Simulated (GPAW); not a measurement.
# Calculated records

```
! title: A Mo chain with one atom pushed aside at constant bond length: a series of junctions
! method: GPAW LCAO, PAW setups; Landauer transmission from Green's functions with principal layers (ASE), zero bias
! program: GPAW 26.7.0
! settings of one run: offset 0.3 Å, DZP basis, PBE, grid spacing 0.2 Å, smearing width 0.1 eV, energies (-3, 3, 0.075) eV, broadening 0.0001 eV, 10 k-points along the leads, period 11.25 Å, temperature 300 K, bias (0.1, 0.2, 0.5, 1, 1.5, 2) V
! cost: 5 runs, 23 min in all on 1 thread of Arm Neoverse V1, shared host (the runs of this entry)
! notes: The geometry was built from estimated bond lengths and not relaxed, so the numbers describe this model structure. The run had no spin polarisation, so a magnetic state, which chains and small molecules with open shells often have, wasn’t tested. The currents use the zero-bias T(E) throughout, which holds only while the bias is small against the distance to the nearest feature.
! conductance, first and last member: 5.99 and 4.50 G₀
! largest and smallest: 5.99 and 4.50 G₀
CELL_PARAMETERS angstrom
9.00000 0.00000 0.00000
0.00000 9.00000 0.00000
0.00000 0.00000 33.70982
ATOMIC_POSITIONS crystal
Mo 0.50000 0.50000 0.03337
Mo 0.50000 0.50000 0.10012
Mo 0.50000 0.50000 0.16687
Mo 0.50000 0.50000 0.23361
Mo 0.50000 0.50000 0.30036
Mo 0.50000 0.50000 0.36710
Mo 0.50000 0.50000 0.43385
Mo 0.53333 0.50000 0.50000
Mo 0.50000 0.50000 0.56615
Mo 0.50000 0.50000 0.63290
Mo 0.50000 0.50000 0.69964
Mo 0.50000 0.50000 0.76639
Mo 0.50000 0.50000 0.83313
Mo 0.50000 0.50000 0.89988
Mo 0.50000 0.50000 0.96663
```

```
! title: A Ti chain with one atom pushed aside at constant bond length: a series of junctions
! method: GPAW LCAO, PAW setups; Landauer transmission from Green's functions with principal layers (ASE), zero bias
! program: GPAW 26.7.0
! settings of one run: offset 0.3 Å, DZP basis, PBE, grid spacing 0.2 Å, smearing width 0.1 eV, energies (-3, 3, 0.075) eV, broadening 0.0001 eV, 10 k-points along the leads, period 11.5 Å, temperature 77 K, bias (0.1, 0.2, 0.5, 1, 1.5, 2) V
! cost: 5 runs, 21 min in all on 1 thread of Arm Neoverse V1, shared host (the runs of this entry)
! notes: The geometry was built from estimated bond lengths and not relaxed, so the numbers describe this model structure. The run had no spin polarisation, so a magnetic state, which chains and small molecules with open shells often have, wasn’t tested. The currents use the zero-bias T(E) throughout, which holds only while the bias is small against the distance to the nearest feature.
! conductance, first and last member: 4.07 and 2.88 G₀
! largest and smallest: 4.07 and 2.88 G₀
CELL_PARAMETERS angstrom
9.00000 0.00000 0.00000
0.00000 9.00000 0.00000
0.00000 0.00000 34.46070
ATOMIC_POSITIONS crystal
Ti 0.50000 0.50000 0.03337
Ti 0.50000 0.50000 0.10011
Ti 0.50000 0.50000 0.16686
Ti 0.50000 0.50000 0.23360
Ti 0.50000 0.50000 0.30034
Ti 0.50000 0.50000 0.36708
Ti 0.50000 0.50000 0.43383
Ti 0.53333 0.50000 0.50000
Ti 0.50000 0.50000 0.56617
Ti 0.50000 0.50000 0.63292
Ti 0.50000 0.50000 0.69966
Ti 0.50000 0.50000 0.76640
Ti 0.50000 0.50000 0.83314
Ti 0.50000 0.50000 0.89989
Ti 0.50000 0.50000 0.96663
```

[Logs are printed without paths, hosts, clocks, repeated set-up lines and the standing remarks that a program may print on its own settings, such as how far it seeks lower states.]

[Hosts, paths, dates, database ids (printed as entryN), source tags and the programs' standing remarks are cut or masked in the printed files.]
